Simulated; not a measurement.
# Is V3GeB antiperovskite a stable metal?

Question: is the lattice of V3GeB antiperovskite stable, and if so, what are its coupling constant and resistivity?

Main program and level: unnamed code; DFT PBE, scalar-relativistic, plane waves, PAW; PAW set soft_1.

The structure was built from a prototype and need not be the compound's stable phase.

### 1. The starting structure

The structure is cubic, space group Pm-3m (No. 221). Conventional cell: a = 4.080 Å, b = 4.080 Å, c = 4.080 Å, α = 90.00°, β = 90.00°, γ = 90.00°. Ge has 12 V at 2.88 Å nearest. Nearest to V lie 2 B at 2.04 Å and 8 V at 2.88 Å and 4 Ge at 2.88 Å. Nearest to B lie 6 V at 2.04 Å. Farther neighbours are not listed.

### 2. Relaxing cell and atoms

The structure is brought to rest under this functional.

Contents of input.yaml:

```yaml
crystal:
  lattice:
    - [4.07996, 0.0, 0.0]
    - [0.0, 4.07996, 0.0]
    - [0.0, 0.0, 4.07996]
  atoms:
    - { symbol: Ge, position: [0.0, 0.0, 0.0] }
    - { symbol: V, position: [0.5, 0.5, 0.0] }
    - { symbol: V, position: [0.5, 0.0, 0.5] }
    - { symbol: V, position: [0.0, 0.5, 0.5] }
    - { symbol: B, position: [0.5, 0.5, 0.5] }
kpoints:
  mp_grid: { grid: [6, 6, 6] }
hamiltonian:
  xc: pbe
  pseudopotentials: { kind: paw, paw: { folder: soft_1 } }
scf:
  occupations: { method: gaussian, width: 0.1 }
output:
  forces: true
  stress: true
  eigenvalues: true
relax:
  adjacent_minimum: "off"
  f_tol: 0.005
  max_steps: 80
  cell: { stress_tol: 0.05 }
```

Launch:

```
dft run input.yaml --threads 4 --pin off --max-ram 20480MiB --backend cpu --events-out ev --progress --plain --runs-dir out
```

Numbers of over 12 decimals in the logs are rounded to 6 here.

What it wrote:

```text
Engine: dft, aarch64-unknown-linux-gnu
Pseudopotentials: kind: paw
Pseudopotential: Ge, paw, valence charge 14, recommended cutoff 420 eV (normal), soft_1/Ge.paw
Pseudopotential: V, paw, valence charge 13, recommended cutoff 420 eV (normal), soft_1/V.paw
Pseudopotential: B, paw, valence charge 3, recommended cutoff 420 eV (normal), soft_1/B.paw
Functional definition: PBE
  parameter kappa = 0.804
  parameter beta = 0.066725
  exchange = pbe_x(kappa = kappa, mu = beta*pi^2/3)
  correlation = pbe_c(beta = beta)
Crystal: 5 atoms, lattice volume = 67.915 Å³
Basis set: ecut = 420 eV, 1357 PW (Γ), exchange–correlation on 60×60×60 points (8 copies of the dense FFT grid, shifted against one another)
Bands: 34, of which v1, the nominal top of the filled ones, is band 28 counted from 1 (27 counted from 0)
Symmetry: 48 space group operations
Space group: Pm-3m (ITA 221), of the structure as read, at distance tolerance 4.1e-5 Å
k-points: 20 of 216
Non-local potential: Ge, projectors of the file, l = 0: 2, l = 1: 2, l = 2: 3, l = 3: 1
Non-local potential: V, projectors of the file, l = 0: 3, l = 1: 2, l = 2: 3, l = 3: 1
Non-local potential: B, projectors of the file, l = 0: 2, l = 1: 2, l = 2: 1
PAW form: soft (Blöchl's): semilocal exchange-correlation on the pseudo side does not see the compensation charge
PAW one-centre angular grid: Ge, 590 points (default); XC on 64 Gauss nodes
PAW one-centre angular grid: V, 590 points (default); XC on 64 Gauss nodes
PAW one-centre angular grid: B, 110 points (default); XC on 64 Gauss nodes
Initial density: superposition of atomic densities (chi_scale 0.1, normalization cell, long waves kept (reshape's long-wave potential 0.00 eV rms))
Initial wavefunctions: pseudopotential atomic-orbital guess
Functional: x = pbe(κ = 0.804, μ = 0.219515), c = pbe(β = 0.066725)
SCF iter   1: F=—  HF=-13193.685038 eV  |F-HF|=—  |Δ(HF+E_count)|=         —  Δρ=1.08e-1  dr2=1.91e1  ethr=3.10e-3  ⟨swp⟩=5.2  Hψ=2228  notcnv=0
preconditioner: auto → Kerker (q_TF=auto, 2.642 Å⁻¹)  [metal: Δε(μ)=0.009 eV  Ē_g=9.949 eV  σ=0.100 eV  W_gap=0.05  n_scr=18 (ndim 8)  ℏωp=25.5 eV  f_vac=0.000  D(μ)=8.14/eV (n_scr^D=122)]
SCF iter   2: F=—  HF=-13189.968424 eV  |F-HF|=—  |Δ(HF+E_count)|=    3.72e0  Δρ=5.21e-2  dr2=5.51e0  ethr=3.10e-3  ⟨swp⟩=2.1  Hψ=1270  notcnv=0  defer=12
SCF iter   3: F=—  HF=-13188.656331 eV  |F-HF|=—  |Δ(HF+E_count)|=    1.31e0  Δρ=1.83e-2  dr2=3.75e-1  ethr=3.10e-3  ⟨swp⟩=2.2  Hψ=1152  notcnv=0  defer=13
SCF iter   4: F=—  HF=-13188.537424 eV  |F-HF|=—  |Δ(HF+E_count)|=   1.19e-1  Δρ=5.86e-3  dr2=2.45e-2  ethr=6.70e-4  ⟨swp⟩=2.0  Hψ=1159  notcnv=0  defer=14
SCF iter   5: F=—  HF=-13188.532572 eV  |F-HF|=—  |Δ(HF+E_count)|=   4.85e-3  Δρ=1.55e-3  dr2=1.70e-3  ethr=4.37e-5  ⟨swp⟩=2.0  Hψ=1051  notcnv=0  defer=14
SCF iter   6: F=—  HF=-13188.532064 eV  |F-HF|=—  |Δ(HF+E_count)|=   5.08e-4  Δρ=9.29e-4  dr2=5.52e-4  ethr=3.03e-6  ⟨swp⟩=2.0  Hψ=995  notcnv=0  defer=14
SCF iter   7: F=—  HF=-13188.531896 eV  |F-HF|=—  |Δ(HF+E_count)|=   1.68e-4  Δρ=2.57e-4  dr2=3.70e-5  ethr=9.86e-7  ⟨swp⟩=2.0  Hψ=993  notcnv=0  defer=14
SCF iter   8: F=—  HF=-13188.531822 eV  |F-HF|=—  |Δ(HF+E_count)|=   7.41e-5  Δρ=9.75e-5  dr2=6.35e-6  ethr=6.60e-8  ⟨swp⟩=2.0  Hψ=1003  notcnv=0  defer=14
SCF iter   9: F=—  HF=-13188.531821 eV  |F-HF|=—  |Δ(HF+E_count)|=   1.37e-6  Δρ=3.53e-5  dr2=5.95e-7  ethr=1.13e-8  ⟨swp⟩=2.2  Hψ=979  notcnv=0  defer=14
SCF iter  10: F=-13188.531820 eV  HF=-13188.531820 eV  |F-HF|=2.86e-8  |Δ(HF+E_count)|=   2.01e-7  Δρ=9.29e-6  dr2=5.22e-8  ethr=1.79e-10  ⟨swp⟩=8.0  Hψ=2845  notcnv=0
SCF 1 converged in 10 iterations: F = -13188.531820 eV  dr2 = 5.22e-8
  greatest PAW one-centre occupation: 1.000 electrons in one spin orbital (limit 2), on the V atom at site 3 (counted from 0), in its partial waves of l = 0
relax step   1: F+E_penalty+E_count = -13188.53182040 eV  Δ(F+E_penalty+E_count) = +0.000e0 eV  max|allowed force component| = 3.923e-29 eV/Å  Δτ_max = 0.0000 Å  P = -5.722 GPa  Ω = 67.915 Å³  (10 SCF iters, dr2 threshold 1.00e-7 eV, accepted)
Crystal: 5 atoms, lattice volume = 65.619 Å³
Basis set: ecut = 420 eV, 1309 PW (Γ), exchange–correlation on 60×60×60 points (8 copies of the dense FFT grid, shifted against one another)
Initial density: handed on by an earlier stage of this run
Initial wavefunctions: those handed on with the density
iter 1 solved again at ethr=9.66e-5 eV; its pass at ethr=3.10e-3 eV (dr2=5.41e-2 eV) is discarded
SCF iter   1: F=—  HF=-13188.593271 eV  |F-HF|=—  |Δ(HF+E_count)|=         —  Δρ=5.96e-3  dr2=5.48e-2  ethr=9.66e-5  ⟨swp⟩=1.1  Hψ=3260  notcnv=0
preconditioner: auto → Kerker (q_TF=auto, 2.657 Å⁻¹)  [metal: Δε(μ)=0.047 eV  Ē_g=10.950 eV  σ=0.100 eV  W_gap=0.25  n_scr=18 (ndim 8)  ℏωp=25.9 eV  f_vac=0.000  D(μ)=9.74/eV (n_scr^D=170)]
SCF iter   2: F=—  HF=-13188.583281 eV  |F-HF|=—  |Δ(HF+E_count)|=   9.99e-3  Δρ=2.84e-3  dr2=1.54e-2  ethr=9.66e-5  ⟨swp⟩=2.0  Hψ=788  notcnv=0
SCF iter   3: F=—  HF=-13188.579516 eV  |F-HF|=—  |Δ(HF+E_count)|=   3.76e-3  Δρ=7.98e-4  dr2=7.35e-4  ethr=2.75e-5  ⟨swp⟩=2.0  Hψ=889  notcnv=0
SCF iter   4: F=—  HF=-13188.579288 eV  |F-HF|=—  |Δ(HF+E_count)|=   2.29e-4  Δρ=2.79e-4  dr2=6.66e-5  ethr=1.31e-6  ⟨swp⟩=2.9  Hψ=1229  notcnv=0
SCF iter   5: F=—  HF=-13188.579202 eV  |F-HF|=—  |Δ(HF+E_count)|=   8.55e-5  Δρ=8.68e-5  dr2=3.52e-6  ethr=1.19e-7  ⟨swp⟩=2.0  Hψ=1008  notcnv=0
SCF iter   6: F=—  HF=-13188.579202 eV  |F-HF|=—  |Δ(HF+E_count)|=   5.02e-7  Δρ=3.33e-5  dr2=7.49e-7  ethr=8.93e-10  ⟨swp⟩=5.5  Hψ=2578  notcnv=0
SCF iter   7: F=-13188.579201 eV  HF=-13188.579201 eV  |F-HF|=1.09e-7  |Δ(HF+E_count)|=   2.17e-7  Δρ=1.19e-5  dr2=9.30e-8  ethr=8.93e-10  ⟨swp⟩=5.0  Hψ=2471  notcnv=0
SCF 2 converged in 7 iterations: F = -13188.579201 eV  dr2 = 9.30e-8
relax step   2: F+E_penalty+E_count = -13188.57920134 eV  Δ(F+E_penalty+E_count) = -4.738e-2 eV  max|allowed force component| = 6.637e-29 eV/Å  Δτ_max = 0.0000 Å  P = -0.361 GPa  Ω = 65.619 Å³  energy of the carried Pulay correction = +2.618e-3 eV  (7 SCF iters, dr2 threshold 5.00e-7 eV, accepted)
Crystal: 5 atoms, lattice volume = 65.470 Å³
iter 1 solved again at ethr=4.40e-7 eV; its pass at ethr=3.10e-3 eV (dr2=2.46e-4 eV) is discarded
SCF iter   1: F=—  HF=-13188.579671 eV  |F-HF|=—  |Δ(HF+E_count)|=         —  Δρ=3.95e-4  dr2=2.46e-4  ethr=4.40e-7  ⟨swp⟩=1.0  Hψ=2483  notcnv=0
preconditioner: auto → Kerker (q_TF=auto, 2.658 Å⁻¹)  [metal: Δε(μ)=0.035 eV  Ē_g=10.990 eV  σ=0.100 eV  W_gap=0.19  n_scr=18 (ndim 8)  ℏωp=26.0 eV  f_vac=0.000  D(μ)=9.57/eV (n_scr^D=146)]
SCF iter   2: F=—  HF=-13188.579551 eV  |F-HF|=—  |Δ(HF+E_count)|=   1.20e-4  Δρ=1.94e-4  dr2=7.18e-5  ethr=4.40e-7  ⟨swp⟩=2.0  Hψ=783  notcnv=0
SCF iter   3: F=—  HF=-13188.579533 eV  |F-HF|=—  |Δ(HF+E_count)|=   1.75e-5  Δρ=4.98e-5  dr2=2.85e-6  ethr=1.28e-7  ⟨swp⟩=2.0  Hψ=888  notcnv=0
iter 4 did not close the SCF: its close was put off for the readings that it lacked (scf_convergence_deferred on its scf_iter line)
SCF iter   4: F=-13188.579532 eV  HF=-13188.579532 eV  |F-HF|=1.80e-7  |Δ(HF+E_count)|=   9.21e-7  Δρ=1.86e-5  dr2=2.75e-7  ethr=5.09e-9  ⟨swp⟩=2.0  Hψ=1008  notcnv=0
iter 5 did not close the SCF: its close was put off for the readings that it lacked (scf_convergence_deferred on its scf_iter line)
SCF iter   5: F=-13188.579532 eV  HF=-13188.579532 eV  |F-HF|=1.66e-8  |Δ(HF+E_count)|=   5.75e-8  Δρ=6.07e-6  dr2=1.97e-8  ethr=4.92e-10  ⟨swp⟩=2.0  Hψ=1011  notcnv=0
SCF iter   6: F=-13188.579532 eV  HF=-13188.579532 eV  |F-HF|=5.48e-9  |Δ(HF+E_count)|=   5.57e-9  Δρ=3.09e-6  dr2=6.19e-9  ethr=3.52e-11  ⟨swp⟩=1.2  Hψ=1767  notcnv=0
SCF 3 converged in 6 iterations: F = -13188.579532 eV  dr2 = 6.19e-9
relax step   3: F+E_penalty+E_count = -13188.57953221 eV  Δ(F+E_penalty+E_count) = -3.309e-4 eV  max|allowed force component| = 1.788e-29 eV/Å  Δτ_max = 0.0000 Å  P = +0.022 GPa  Ω = 65.470 Å³  energy of the carried Pulay correction = +2.791e-3 eV  (6 SCF iters, dr2 threshold 3.25e-7 eV, accepted)
Basis set: ecut = 420 eV, 1309 PW (Γ), exchange–correlation on 54×54×54 points (8 copies of the dense FFT grid, shifted against one another)
Initial wavefunctions: pseudopotential atomic-orbital guess (no wavefunctions were taken with the density)
iter 1 solved again at ethr=2.90e-8 eV; its pass at ethr=3.10e-3 eV (dr2=1.62e-5 eV) is discarded
SCF iter   1: F=—  HF=-13188.577049 eV  |F-HF|=—  |Δ(HF+E_count)|=         —  Δρ=7.46e-5  dr2=4.22e-7  ethr=2.90e-8  ⟨swp⟩=3.0  Hψ=3931  notcnv=0
preconditioner: auto → Kerker (q_TF=auto, 2.658 Å⁻¹)  [metal: Δε(μ)=0.035 eV  Ē_g=10.993 eV  σ=0.100 eV  W_gap=0.19  n_scr=18 (ndim 8)  ℏωp=26.0 eV  f_vac=0.000  D(μ)=9.56/eV (n_scr^D=146)]
SCF iter   2: F=—  HF=-13188.576923 eV  |F-HF|=—  |Δ(HF+E_count)|=   1.25e-4  Δρ=4.78e-5  dr2=4.40e-7  ethr=7.54e-10  ⟨swp⟩=2.0  Hψ=1259  notcnv=0
SCF iter   3: F=—  HF=-13188.576924 eV  |F-HF|=—  |Δ(HF+E_count)|=   6.10e-7  Δρ=1.27e-5  dr2=1.76e-8  ethr=7.54e-10  ⟨swp⟩=2.0  Hψ=865  notcnv=0
SCF iter   4: F=—  HF=-13188.576924 eV  |F-HF|=—  |Δ(HF+E_count)|=   4.06e-8  Δρ=1.97e-6  dr2=1.97e-9  ethr=3.15e-11  ⟨swp⟩=2.0  Hψ=1190  notcnv=0
SCF iter   5: F=—  HF=-13188.576924 eV  |F-HF|=—  |Δ(HF+E_count)|=   1.65e-9  Δρ=5.18e-7  dr2=6.13e-11  ethr=3.52e-12  ⟨swp⟩=2.0  Hψ=1010  notcnv=0
SCF iter   6: F=—  HF=-13188.576924 eV  |F-HF|=—  |Δ(HF+E_count)|=  6.37e-11  Δρ=3.03e-7  dr2=6.00e-11  ethr=1.00e-12  ⟨swp⟩=4.0  Hψ=2085  notcnv=0
SCF iter   7: F=-13188.576924 eV  HF=-13188.576924 eV  |F-HF|=3.64e-12  |Δ(HF+E_count)|=  9.09e-12  Δρ=7.83e-8  dr2=4.11e-12  ethr=1.00e-12  ⟨swp⟩=2.7  Hψ=2043  notcnv=0
SCF 4 converged in 7 iterations: F = -13188.576924 eV  dr2 = 4.11e-12
relax step   4: F+E_penalty+E_count = -13188.57692407 eV  Δ(F+E_penalty+E_count) = +2.608e-3 eV  max|allowed force component| = 8.257e-30 eV/Å  Δτ_max = 0.0000 Å  P = -0.004 GPa  Ω = 65.470 Å³  stress off target by 4.27e-3 GPa  SCF on the basis re-selected at this cell (its energy is not comparable with the rows above)  (7 SCF iters)
basis re-selected at this cell: Δ(F+E_penalty+E_count) = +2.608e-3 eV, ΔP = -0.026 GPa vs the last step (what re-selecting the basis moved, of the pressure what is left beyond the Pulay correction that the steps carried, after the strain that the cell walked since its last selection, with what the two solves' SCF thresholds leave and, on support functions, any second-order correction that the steps lacked; it is no measure of the basis error at this ecutwfc). The dense FFT grid was sized anew with the basis: this SCF ran on 27×27×27 points, the steps before it on 30×30×30, so part of this shift can come from that change (see relax.cell in the input reference). [rest of the remark cut]
SCF converged after 7 iterations
Free energy (F): -13188.576924 eV
Harris-Foulkes:  -13188.576924 eV  (|F-HF|=3.64e-12)
Internal energy: -13188.529116 eV  (E = F + TS)
E sigma→0 (E₀):  -13188.553020 eV
Entropy (-TS):   -0.047808 eV (-9.562 meV/atom)
Fermi energy:    14.824176 eV
--- Per-component energies (eV) ---
  E_band       = -562.942530
  E_kinetic    = 1031.555275
  E_local      = -5032.956298  (includes V_loc(G=0)·N_el)
  E_nonlocal   = 473.965568
  E_hartree    = 2221.280679
  E_xc         = -450.002620
  E_vxc        = -540.989188  (∫ρ·V_xc dr)
  E_paw        = -5471.651359  (= ΣΔE_a)
  E_vpaw       = -937.081760  (= ΣTr[D̂ρ^β])
  E_aug_tail   = 0.002574  (compensation charges beyond the density's cutoff)
  E_ewald      = -5960.722935
  E_smearing   = -0.047808  (= −TS)
  E_closure    = -0.000000  (closes the sum)
  Σ components = -13188.576924   (vs F -13188.576924, Δ=0.00e0)
--- Forces (eV/Å), atoms counted from 1 ---
  atom   1  Ge    -0.00000000     0.00000000     0.00000000
  atom   2  V      0.00000000    -0.00000000     0.00000000
  atom   3  V     -0.00000000     0.00000000     0.00000000
  atom   4  V      0.00000000     0.00000000    -0.00000000
  atom   5  B     -0.00000000     0.00000000     0.00000000
  max |Σ_I F_I| component: 1.21e-29 eV/Å
--- Stress (GPa, compression-positive) ---
       -0.004270       0.000000       0.000000
        0.000000      -0.004270       0.000000
       -0.000000       0.000000      -0.004270
  P = ⅓ Tr σ = -0.0043 GPa (-0.043 kbar)
--- Band table (eV; the first three rows and the last of 20) ---
  k-point 0: bands = [... 24 lower, 12.9837, 12.9837, 12.9837, 15.5118, 15.5118, 15.5118, 16.0872, 16.0872, ... 2 higher]
  k-point 1: bands = [... 24 lower, 12.8596, 12.8596, 13.3566, 14.9324, 15.3862, 15.5864, 15.5864, 16.0938, ... 2 higher]
  k-point 2: bands = [... 24 lower, 12.6997, 12.9982, 13.3899, 14.5648, 15.1085, 15.5312, 15.5312, 16.0565, ... 2 higher]
  k-point 19: bands = [... 24 lower, 11.9284, 14.5539, 14.5539, 14.5539, 14.5770, 14.5770, 14.5770, 15.9521, ... 2 higher]
--- Relaxed structure (3 steps of the walk, 3 accepted, 1 SCFs on fresh bases) ---
  F+E_penalty+E_count = -13188.57692407 eV   max|allowed force component| = 8.257e-30 eV/Å   (the final SCF, on the basis selected at the relaxed cell)
  cell:  # Å, volume = 65.4700 Å³
    - [4.030393, 0, 0]
    - [0, 4.030393, 0.0]
    - [0, 0.0, 4.030393]
  atoms:
    - { symbol: Ge, position: [0, 0, 0] }
    - { symbol: V, position: [0.5, 0.5, 0] }
    - { symbol: V, position: [0.5, 0, 0.5] }
    - { symbol: V, position: [0, 0.5, 0.5] }
    - { symbol: B, position: [0.5, 0.5, 0.5] }
```

The job ended after 6.8 s (4 threads of Arm Neoverse N1, shared host; peak memory 0.42 GiB).

This run has no spin polarisation, although V can carry a moment.

The steps of the relaxation:

| step | energy less that of the first step (eV) | largest force component (eV/Å) | pressure (GPa) | volume (Å³) |
| --- | --- | --- | --- | --- |
| 1 | 0.0000 | 0.0000 | -5.72 | 67.92 |
| 2 | -0.0474 | 0.0000 | -0.36 | 65.62 |
| 3 | -0.0477 | 0.0000 | 0.02 | 65.47 |
| 4* | -0.0451 | 0.0000 | 0.00 | 65.47 |

Relaxation steps marked * repeat the geometry before them on a plane-wave basis chosen anew for their cell, so energy and pressure can jump there.

Forces are held to the 48 operations that the run works with; a distortion that breaks them can't arise in this run.

| conventional cell, symmetrised | before | after | change |
| --- | --- | --- | --- |
| a (Å) | 4.080 | 4.030 | -1.2 % |
| b (Å) | 4.080 | 4.030 | -1.2 % |
| c (Å) | 4.080 | 4.030 | -1.2 % |
| volume (Å³/atom) | 13.58 | 13.09 | -3.6 % |

Final coordinates:

```xyz
5
Lattice="4.0304 0.0000 0.0000 0.0000 4.0304 0.0000 0.0000 0.0000 4.0304" Properties=species:S:1:pos:R:3 pbc="T T T"
Ge    0.0000    0.0000    0.0000
V     2.0152    2.0152    0.0000
V     2.0152    0.0000    2.0152
V     0.0000    2.0152    2.0152
B     2.0152    2.0152    2.0152
```

This step gave:

* pressure: -0.004270 GPa
* volume per atom: 13.09 Å³/atom
* metallic on mesh: yes
* gap on the k-mesh: 0 eV

The largest force is now zero by symmetry and the largest stress component 0.0043 GPa, small enough for phonons.

(Part 1 of 2 ends here.)

[Logs are printed without paths, hosts, clocks, repeated set-up lines and the standing remarks that a program may print on its own settings, such as how far it seeks lower states.]

[Hosts, paths, dates, database ids (printed as entryN), source tags and the programs' standing remarks are cut or masked in the printed files.]
